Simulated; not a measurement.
**SnCl2 monolayer (1T): a soft mode frozen in**

Aim: this structure of SnCl2 monolayer (1T) is to be tested for unstable modes, and one is followed downhill.

Program: an electronic-structure code. Level of theory: DFT LDA, scalar-relativistic, plane waves, PAW. Results are calculated unless marked as measured.

## 1. The structure

The cell holds 3 atoms: 1 Sn and 2 Cl. Its edges and angles: a = 4.136 Å, b = 4.136 Å, c = 29.200 Å, α = 90.0°, β = 90.0°, γ = 120.0°. Vacuum lies along c.

## 2. Phonons on a q mesh

The cell comes from relaxations at this level that are not shown. Stability and thermal properties need the whole zone. Linear response on a 3×3×1 q mesh gives force constants as far as a supercell of that size would, and the tensors from the zone-centre run are typed in so that the long-range dipole term is interpolated apart.

Input file input.yaml:

```yaml
crystal:
  lattice:
    - [4.1358248817, 0.0, 0.0]
    - [-2.0679124409, 3.5817294132, 0.0]
    - [0.0, 0.0, 29.2]
  atoms:
    - { symbol: Sn, position: [0.0, 0.0, 0.3424657534] }
    - { symbol: Cl, position: [0.3333333333, 0.6666666667, 0.3934246581] }
    - { symbol: Cl, position: [0.6666666667, 0.3333333333, 0.2915068488] }
  periodic: [true, true, false]
kpoints:
  mp_grid: { grid: [9, 9, 1] }
hamiltonian:
  xc: lda
scf:
  occupations: { method: fixed }
output:
  eigenvalues: true
phonons:
  method: dfpt
  qmesh: [3, 3, 1]
  temperatures: { t_max: 1000, t_step: 50 }
  qpath:
    path:
      - [0.0, 0.0, 0.0]
      - [0.5, 0.0, 0.0]
      - [0.33333333, 0.33333333, 0.0]
      - [0.0, 0.0, 0.0]
    npoints: 10
  isolated: true
  non_analytic_term:
    high_frequency_dielectric_tensor: [[1.7995, 0.0, 0.0], [0.0, 1.7995, 0.0], [0.0, 0.0, 1.1424]]
    born_effective_charges:
      - { species: Sn, tensor: [[4.2069, 0.0, 0.0], [0.0, 4.2069, 0.0], [0.0, 0.0, 0.485]] }
      - { species: Cl, tensor: [[-2.1035, 0.0, 0.0], [0.0, -2.1035, 0.0], [0.0, 0.0, -0.2425]] }
      - { species: Cl, tensor: [[-2.1035, 0.0, 0.0], [0.0, -2.1035, 0.0], [0.0, 0.0, -0.2425]] }
    source: "zone-centre run at this cell"
```

Started as:

```console
dft run input.yaml --threads 8 --pin off --max-ram 14336MiB --backend cpu --events-out ev --progress --plain --runs-dir out
```

Numbers of over 12 decimals in the logs are rounded to 6 here.

Output:

```text
Warning: phonons: the dynamical matrix that this run interpolates holds no multipole term above the dipole-dipole one, and a site of this crystal is no centre of inversion, so its interpolated transverse optical and acoustic branches and sound speeds can stay off near Gamma, and the density of states and the thermodynamics with them. What a run solves at a wave vector of phonons.qpoints, Gamma apart, where the deck admits one, is free of this, and under fd what a larger phonons.supercell samples
Warning: crystal.symmetry: narrowed to the stabiliser of the run's FFT grids — unitary ops 12 → 6. A phonons.method: dfpt run fills in the rows of the dynamical matrix that it does not solve by its symmetry operations, which is exact only for operations that map its FFT grids onto themselves: filled in by any other, the frequencies could depend on the order in which like atoms are typed, or, by more than the grids' own error, on where the crystal sits among the grids' points. Excluded: 6 operations. The run can therefore solve more perturbations, solve them on more k-points, or both, and cost more. [rest of the remark cut]
Engine: dft, x86_64-unknown-linux-gnu
Pseudopotentials: kind: paw
Pseudopotential: Sn, paw, valence charge 14, recommended cutoff 420 eV (normal), Sn.paw
Pseudopotential: Cl, paw, valence charge 7, recommended cutoff 420 eV (normal), Cl.paw
Functional definition: SPW92
  exchange = slater_x
  correlation = pw_c
Crystal: 3 atoms, lattice volume = 432.551 Å³
Basis set: ecut = 420 eV, 8305 PW (Γ), exchange–correlation on 60×60×400 points (8 copies of the dense FFT grid, shifted against one another)
Bands: 18, of which v1, the nominal top of the filled ones, is band 14 counted from 1 (13 counted from 0)
Symmetry: 12 space group operations
k-points: 12 of 81 (irreducible under 6 space group operations, time reversal used)
Non-local potential: Sn, projectors of the file, l = 0: 2, l = 1: 2, l = 2: 2, l = 3: 2
Non-local potential: Cl, projectors of the file, l = 0: 2, l = 1: 2, l = 2: 2
PAW form: soft (Blöchl's): semilocal exchange-correlation on the pseudo side does not see the compensation charge
PAW frozen core: Sn, regenerated for the run's functional, and the local potential with it (the file was generated under x = pbe(κ = 0.804, μ = 0.219515), c = pbe(β = 0.066725))
PAW frozen core: Cl, regenerated for the run's functional, and the local potential with it (the file was generated under x = pbe(κ = 0.804, μ = 0.219515), c = pbe(β = 0.066725))
PAW one-centre angular grid: Sn, 590 points (default); XC on 64 Gauss nodes
PAW one-centre angular grid: Cl, 110 points (default); XC on 64 Gauss nodes
Initial density: superposition of atomic densities (neutral atoms: chi_scale 0, normalization atom), corrected by the library's trained network
Initial wavefunctions: pseudopotential atomic-orbital guess
Functional: x = slater, c = lda
SCF iter   1: F=—  HF=-7970.286213 eV  |F-HF|=—  |Δ(HF+E_count)|=         —  Δρ=2.82e-3  dr2=4.49e-2  ethr=1.77e-3  ⟨swp⟩=6.2  Hψ=1224  notcnv=0  defer=19
preconditioner: auto → none  [insulator: Δε(μ)=2.010 eV  Ē_g=10.172 eV  n_scr=16 (ndim 8)  ℏωp=7.6 eV  f_vac=0.779  ε∞_Penn≈1.6]
SCF iter   2: F=—  HF=-7970.273543 eV  |F-HF|=—  |Δ(HF+E_count)|=   1.27e-2  Δρ=1.41e-3  dr2=8.79e-3  ethr=1.60e-4  ⟨swp⟩=3.7  Hψ=498  notcnv=0  defer=23
SCF iter   3: F=—  HF=-7970.271104 eV  |F-HF|=—  |Δ(HF+E_count)|=   2.44e-3  Δρ=5.90e-4  dr2=1.02e-3  ethr=3.14e-5  ⟨swp⟩=3.8  Hψ=465  notcnv=0  defer=23
SCF iter   4: F=—  HF=-7970.270913 eV  |F-HF|=—  |Δ(HF+E_count)|=   1.91e-4  Δρ=1.78e-4  dr2=1.06e-4  ethr=3.63e-6  ⟨swp⟩=2.8  Hψ=408  notcnv=0  defer=23
SCF iter   5: F=—  HF=-7970.270905 eV  |F-HF|=—  |Δ(HF+E_count)|=   8.08e-6  Δρ=4.54e-5  dr2=4.05e-6  ethr=3.78e-7  ⟨swp⟩=2.9  Hψ=406  notcnv=0  defer=23
SCF iter   6: F=—  HF=-7970.270916 eV  |F-HF|=—  |Δ(HF+E_count)|=   1.04e-5  Δρ=7.63e-6  dr2=1.94e-7  ethr=1.45e-8  ⟨swp⟩=2.2  Hψ=428  notcnv=0  defer=23
SCF iter   7: F=—  HF=-7970.270892 eV  |F-HF|=—  |Δ(HF+E_count)|=   2.36e-5  Δρ=1.65e-6  dr2=9.67e-9  ethr=6.91e-10  ⟨swp⟩=2.9  Hψ=497  notcnv=0  defer=20
SCF iter   8: F=—  HF=-7970.270892 eV  |F-HF|=—  |Δ(HF+E_count)|=   1.70e-8  Δρ=4.68e-7  dr2=7.93e-10  ethr=3.45e-11  ⟨swp⟩=2.6  Hψ=457  notcnv=0  defer=19
SCF iter   9: F=-7970.270892 eV  HF=-7970.270892 eV  |F-HF|=2.46e-11  |Δ(HF+E_count)|=   1.25e-9  Δρ=4.61e-8  dr2=8.13e-12  ethr=1.00e-12  ⟨swp⟩=21.4  Hψ=2454  notcnv=0
SCF 1 converged in 9 iterations: F = -7970.270892 eV  dr2 = 8.13e-12
  greatest PAW one-centre occupation: 0.994 electrons in one spin orbital (limit 2), on the Sn atom at site 0 (counted from 0), in its partial waves of l = 2
NSCF: frozen V_eff on 12 k-points
NSCF: frozen V_eff on 25 k-points
DFPT response loops at q = (0, 0, 0) (fractional): preconditioner auto → none (the input reference at scf.mixing.eps_inf says where Resta's filter doesn't serve); β = 0.50; Broyden in place of MSR1
NSCF: frozen V_eff on 90 k-points
DFPT response loops at q = (0, 0.333333, 0) (fractional): mixed as the last ones told, above
NSCF: frozen V_eff on 90 k-points
DFPT response loops at q = (0.333333, 0.333333, 0) (fractional): mixed as the last ones told, above
SCF converged after 9 iterations
Free energy (F): -7970.270892 eV
Harris-Foulkes:  -7970.270892 eV  (|F-HF|=2.46e-11)
Internal energy: -7970.270892 eV  (E = F + TS)
E sigma→0 (E₀):  -7970.270892 eV
Fermi energy:    -6.711076 eV
--- Per-component energies (eV) ---
  E_band       = -490.688781
  E_kinetic    = 506.871537
  E_local      = -30042.790389  (includes V_loc(G=0)·N_el)
  E_nonlocal   = 31.634683
  E_hartree    = 14848.153520
  E_xc         = -591.186856
  E_vxc        = -341.329123  (∫ρ·V_xc dr)
  E_paw        = -5239.112821  (= ΣΔE_a)
  E_vpaw       = -341.382469  (= ΣTr[D̂ρ^β])
  E_aug_tail   = 0.000201  (compensation charges beyond the density's cutoff)
  E_ewald      = 12515.353352
  E_core_change = 0.805882  (= ΣΔE_core)
  E_smearing   = -0.000000  (= −TS)
  E_closure    = -0.000000  (closes the sum)
  Σ components = -7970.270892   (vs F -7970.270892, Δ=0.00e0)
--- Band table (eV; the first three rows and the last of 12) ---
  k-point 0: bands = [... 10 lower, -8.9254, -8.9254, -8.7814, -7.5433, -4.6120, -2.7187, -2.7187, -0.5107]
  k-point 1: bands = [... 10 lower, -9.0545, -8.8418, -8.7682, -7.3000, -4.2793, -2.9040, -2.5935, -0.2998]
  k-point 2: bands = [... 10 lower, -9.3357, -8.8097, -8.7584, -7.0273, -3.7965, -2.8148, -2.3136, -0.0204]
  k-point 11: bands = [... 10 lower, -10.0588, -8.8324, -8.8324, -6.7111, -2.3762, -2.3762, -2.0061, 0.9957]
--- Phonons (Γ-DFPT): 6 representative perturbations + reference (Σ response iterations 28) ---
  ASR residual: 1.514e-4 → 0.000e0 eV/Å²; symmetrization residual: 2.827e-5 eV/Å²
  The last average, over the group as it would stand without the narrowing to the FFT grids, took up to 1.084e-5 eV/Å² of the zone centre's force constants
  ASR residual per site (eV/Å²): 6.53e-5 1.51e-4 1.40e-4
  Γ frequencies (cm⁻¹): 0.00 0.00 0.00 70.86 70.86 152.99 152.99 176.92 211.89
--- Phonons (arbitrary-q DFPT): 3 irreducible q on the 3×3×1 mesh ---
  q = [0.0000, 0.0000, 0.0000] (star 1, of the zone-centre solve; hermiticity 7.72e-6, symmetrization 7.39e-11, taken by the last average 1.48e-6): -0.00 0.00 0.00 70.86 70.86 152.99 152.99 176.92 211.89
  q = [0.0000, 0.3333, 0.0000] (star 6, 9 solved perturbations on 45 of 81 k-point pairs; hermiticity 4.08e-6, symmetrization 1.17e-9, taken by the last average 1.30e-6): -37.25 32.68 47.48 67.30 80.04 143.00 164.80 177.81 203.33
  q = [0.3333, 0.3333, 0.0000] (star 2, 6 solved perturbations in 192 linear systems a pass and spin channel, the states on 45 of 81 k-point pairs; hermiticity 6.07e-6, symmetrization 1.81e-6, taken by the last average 1.94e-6): -74.30 58.85 72.27 72.27 108.55 108.55 163.29 163.29 189.24
  sum rule: each row above includes the acoustic sum rule's correction from the zone centre's row sums; it moved no ω² by more than (1.08 cm⁻¹)²
  mesh force constants: q→R imaginary residual 1.66e-16; ASR residual 1.514e-4 → 0.000e0 eV/Å²; symmetrization residual 3.553e-15 eV/Å²
  interpolated dispersion: 31 rows × 9 modes
  density of states and harmonic sums: on the 18×18×1 q-mesh, interpolated from the force constants of a 3×3×1 supercell (with the dipole–dipole term of supplied tensors)
  largest difference from the sums on the solved wave vectors: F 1.25e-1 eV, S 1.63e-4 and C_V 3.69e-5 eV/K
  zero-point energy: 0.058295 eV/cell   skipped modes (ω ≤ 0): 31, of them read as no rigid motion or as one in doubt: 28 (7.840e-1 modes/cell left out, lowest -85.65 cm⁻¹)   left out of the sums: 8.81e-2 of the cell's modes: C_V's classical limit lies that fraction below 3 k_B per atom; for a crystal, a wire or a layer, F and S can be off by more, and a phonons.interpolated_qmesh denser along its periods is the remedy for the sampling
```

Wall time 52 s (8 threads of Intel Xeon 6975P-C (Granite Rapids), shared host); peak memory 1.7 GiB.

This step gave:

| Item | Value |
| --- | --- |
| gap on the k-mesh | 2.099 eV |
| sum-rule residual before enforcement | 1.51e-4 eV/Å² |
| lowest frequency on the path | -85.65 cm⁻¹ |
| point group | -3m |
| highest frequency on the path or at a solved wavevector | 211.9 cm⁻¹ |
| area per atom | 4.938 Å² |
| highest optical mode at the zone centre (no LO-TO term) | 211.9 cm⁻¹ |
| lowest optical zone-centre mode | 70.86 cm⁻¹ |
| lowest mode on the q mesh (acoustic modes at Γ apart) | -74.3 cm⁻¹ |

Frequencies (cm⁻¹) solved at each irreducible wavevector; negative means imaginary. Frequencies by wavevector, by row:

```
q in reciprocal lattice units  star  mode 1  mode 2  mode 3  mode 4  mode 5  mode 6  mode 7  mode 8  mode 9
                        0 0 0     1       0       0       0    70.9    70.9     153     153   176.9   211.9
                   0 0.3333 0     6   -37.2    32.7    47.5    67.3      80     143   164.8   177.8   203.3
              0.3333 0.3333 0     2   -74.3    58.9    72.3    72.3   108.5   108.5   163.3   163.3   189.2
```

Interpolated from a 3×3×1 q mesh, with the LO-TO term (at Γ the limit along the path; where Γ stands inside the path, tables give the limit on arrival). The phonon branches at the labelled points (cm⁻¹):

```
  point  branch 1  branch 2  branch 3  branch 4  branch 5  branch 6  branch 7  branch 8  branch 9
      Γ         0         0         0        71        71       153       153       177       212
halfway        26        32        50        62       107       144       174       180       205
      M       -86       -44        52        55        92       143       152       190       203
halfway       -79        48        58        71        87       129       154       181       196
      K       -74        59        72        72       108       108       163       163       189
halfway        10        38        60        76       102       128       174       177       199
      Γ         0         0         0        71        71       153       153       177       212
```

The phonon branches as a text plot (rows in cm⁻¹):

```
    206 |*************************                    ***********
    193 |   ******        ******  ********************   ****
    181 |*******  ********      *****          ******************
    169 | **    ********             ********************
    156 |*****          *****************  ****              ****
    144 |   **********************                       ****
    131 |                         **                *******
    119 |       **                  ****     *******  ***
    107 |         **                    *****       **
     94 |           **    *********  ***     *******
     82 |             ****         ******  *******  *****
     69 |*********    **           *  *******  *****     ********
     57 |         ****  **************************  **
     45 |         **  ****         *              **  ***
     32 |     **********          *                 *******
     20 |   ****  **            **                       ****
      7 | ****                                      **       ***
     -5 |*                                                      *
    -17 |           **
    -30 |               **     *
    -42 |             **  *****                   **
    -55 |                                      ***
    -67 |               **                   **
    -79 |                 *******************
         Γ                   M           K                      Γ
```

Symmetry leaves 3 wavevectors to solve. The lowest mode among them, the acoustic zeros apart, lies at q = (0.333, 0.333, 0) and is imaginary, 74.3i cm⁻¹, so the energy falls along it. Between them the interpolated path dips to 86i cm⁻¹.

## 3. The mode frozen in, largest atomic shift 0 Å

The mode followed lies at q = (0, 0.333, 0) with frequency 37.2i cm⁻¹, one of the unstable modes though not the softest. At small amplitude the distorted cell has space group no. 12 by a symmetry search on the positions. The undistorted cell that holds it gives the zero of energy on the same k mesh.

System of this step: SnCl2 monolayer (1T). The cell holds 9 atoms: 3 Sn and 6 Cl. Cell: a = 4.136 Å, b = 10.942 Å, c = 29.200 Å, α = 90.0°, β = 90.0°, γ = 79.1°. It derives from SnCl2. Vacuum lies along c.

Input file input.yaml:

```yaml
crystal:
  lattice:
    - [4.1358248817, 0.0, 0.0]
    - [2.0679124409, 10.7451882396, 0.0]
    - [0.0, 0.0, 29.2]
  atoms:
    - { symbol: Sn, position: [0.0, 0.0, 0.3424657534] }
    - { symbol: Sn, position: [0.3333333333, 0.3333333333, 0.3424657534] }
    - { symbol: Sn, position: [0.6666666667, 0.6666666667, 0.3424657534] }
    - { symbol: Cl, position: [0.8888888889, 0.2222222222, 0.3934246581] }
    - { symbol: Cl, position: [0.2222222222, 0.5555555556, 0.3934246581] }
    - { symbol: Cl, position: [0.5555555556, 0.8888888889, 0.3934246581] }
    - { symbol: Cl, position: [0.4444444444, 0.1111111111, 0.2915068488] }
    - { symbol: Cl, position: [0.7777777778, 0.4444444444, 0.2915068488] }
    - { symbol: Cl, position: [0.1111111111, 0.7777777778, 0.2915068488] }
  periodic: [true, true, false]
kpoints:
  mp_grid: { grid: [8, 8, 1] }
hamiltonian:
  xc: lda
scf:
  occupations: { method: gaussian, width: 0.02 }
output:
  forces: true
  stress: true
  eigenvalues: true
```

Output:

```text
[...]
Crystal: 9 atoms, lattice volume = 1297.654 Å³
Basis set: ecut = 420 eV, 25213 PW (Γ)
Bands: 51, of which v1, the nominal top of the filled ones, is band 42 counted from 1 (41 counted from 0)
Symmetry: 12 space group operations
[...]
k-points: 21 of 64
[...]
k-point 0: bands = [... 38 lower, -8.7605, -7.5434, -7.0368, -7.0368, -4.6120, -3.6534, -3.6534, -2.7188, ... 5 higher]
  k-point 1: bands = [... 38 lower, -8.7577, -7.4997, -7.0815, -7.0059, -4.5594, -3.6920, -3.6224, -2.7546, ... 5 higher]
  k-point 2: bands = [... 38 lower, -8.7574, -7.3895, -7.1252, -7.0050, -4.4132, -3.7436, -3.5999, -2.8415, ... 5 higher]
  k-point 20: bands = [... 38 lower, -8.7152, -7.0712, -7.0712, -6.7949, -3.4402, -3.4402, -2.6498, -2.6236, ... 5 higher]
[key lines of the parts left out:]
SCF converged after 7 iterations
Free energy (F): -23910.812783 eV
Fermi energy:    -5.667694 eV
P = ½ c Tr σ = -0.0008 N/m
```

Elapsed: 6.1 s, on 8 threads; peak memory 3.6 GiB.

This step gave:

* gap on the k-mesh: 2.112 eV
* energy from the undistorted cell: 0 meV/atom

## 4. The mode frozen in, largest atomic shift 0.32 Å

The atoms are moved along the unstable eigenvector, the largest shift by 0.32 Å, with the cell fixed.

Input file input.yaml:

```yaml
crystal:
  lattice:
    - [4.1358248817, 0.0, 0.0]
    - [2.0679124409, 10.7451882396, 0.0]
    - [0.0, 0.0, 29.2]
  atoms:
    - { symbol: Sn, position: [-0.0008121638, 0.0016243275, 0.3370864246] }
    - { symbol: Sn, position: [0.3341455232, 0.3317089536, 0.3478452551] }
    - { symbol: Sn, position: [0.66666667, 0.6666666599, 0.3424657758] }
    - { symbol: Cl, position: [0.9036559767, 0.1926880465, 0.3948320221] }
    - { symbol: Cl, position: [0.2144447868, 0.5711104264, 0.3962962401] }
    - { symbol: Cl, position: [0.548565621, 0.902868758, 0.3891458161] }
    - { symbol: Cl, position: [0.4296773313, 0.1406453374, 0.2900997144] }
    - { symbol: Cl, position: [0.7847676187, 0.4304647626, 0.2957856968] }
    - { symbol: Cl, position: [0.1188886369, 0.7622227262, 0.2886352904] }
  periodic: [true, true, false]
kpoints:
  mp_grid: { grid: [8, 8, 1] }
hamiltonian:
  xc: lda
scf:
  occupations: { method: gaussian, width: 0.02 }
output:
  forces: true
  stress: true
  eigenvalues: true
  write_density: true
  write_potential: true
  elf: true
  volumetric_format: npy
```

Output:

```text
[...]
k-point 0: bands = [... 38 lower, -8.6653, -7.5664, -7.0901, -7.0372, -4.5367, -3.6749, -3.6369, -2.7221, ... 5 higher]
  k-point 1: bands = [... 38 lower, -8.6731, -7.5226, -7.1189, -7.0157, -4.4912, -3.6969, -3.6199, -2.7520, ... 5 higher]
  k-point 2: bands = [... 38 lower, -8.6856, -7.4157, -7.1581, -7.0011, -4.3649, -3.7373, -3.5992, -2.8510, ... 5 higher]
  k-point 20: bands = [... 38 lower, -8.5378, -7.2015, -7.0776, -6.7947, -3.5495, -3.3059, -2.6812, -2.6383, ... 5 higher]
[key lines of the parts left out:]
SCF converged after 8 iterations
Free energy (F): -23910.842267 eV
Fermi energy:    -5.644543 eV
P = ½ c Tr σ = -0.1247 N/m
```

Run time: 9.2 s. Hardware: 8 threads; peak memory 3.6 GiB; 69 s of CPU time.

This step gave:

| Quantity | Value |
| --- | --- |
| gap on the k-mesh | 2.216 eV |
| energy from the undistorted cell | -3.276 meV/atom |

The energy, extrapolated to zero smearing, is -3.28 meV/atom against the undistorted cell.

## 5. Energy along the mode, all amplitudes (two of the runs are shown above)

An imaginary frequency means negative curvature, so the energy should fall and then rise again as anharmonic terms take over.

This step gave:

```yaml
depth_at_the_lowest_point_sampled: 3.276 meV/atom
largest_atomic_shift_at_that_point: 0.32 Å
```

Table of energy from the parent by largest shift of an atom, one sign:

```
largest shift of an atom, one sign (Å)  energy from the parent (meV/atom)
                                 0.000                                  0
                                 0.040                              -0.08
                                 0.080                             -0.316
                                 0.140                              -0.92
                                 0.220                              -2.02
                                 0.320                              -3.28
                                 0.450                              -3.07
                                 0.600                               3.11
```

Displacement at unit largest shift by atom:

```
atom  x (Å)  y (Å)  z (Å)  size
 Sn1   0.00   0.06  -0.49  0.49
 Sn2   0.00  -0.06   0.49  0.49
 Sn3   0.00   0.00   0.00  0.00
 Cl4   0.00  -0.99   0.13  1.00
 Cl5   0.00   0.52   0.26  0.58
 Cl6   0.00   0.47  -0.39  0.61
 Cl7   0.00   0.99  -0.13  1.00
 Cl8   0.00  -0.47   0.39  0.61
 Cl9   0.00  -0.52  -0.26  0.58
```

The lowest of the steps tried is at 0.32 Å, 3.28 meV/atom below the parent; the bottom of the well need not coincide with a step.

[end of part 1 of 3]

[Logs are printed without paths, hosts, clocks, repeated set-up lines and the standing remarks that a program may print on its own settings, such as how far it seeks lower states.]

[Hosts, paths, dates, database ids (printed as entryN), source tags and the programs' standing remarks are cut or masked in the printed files.]
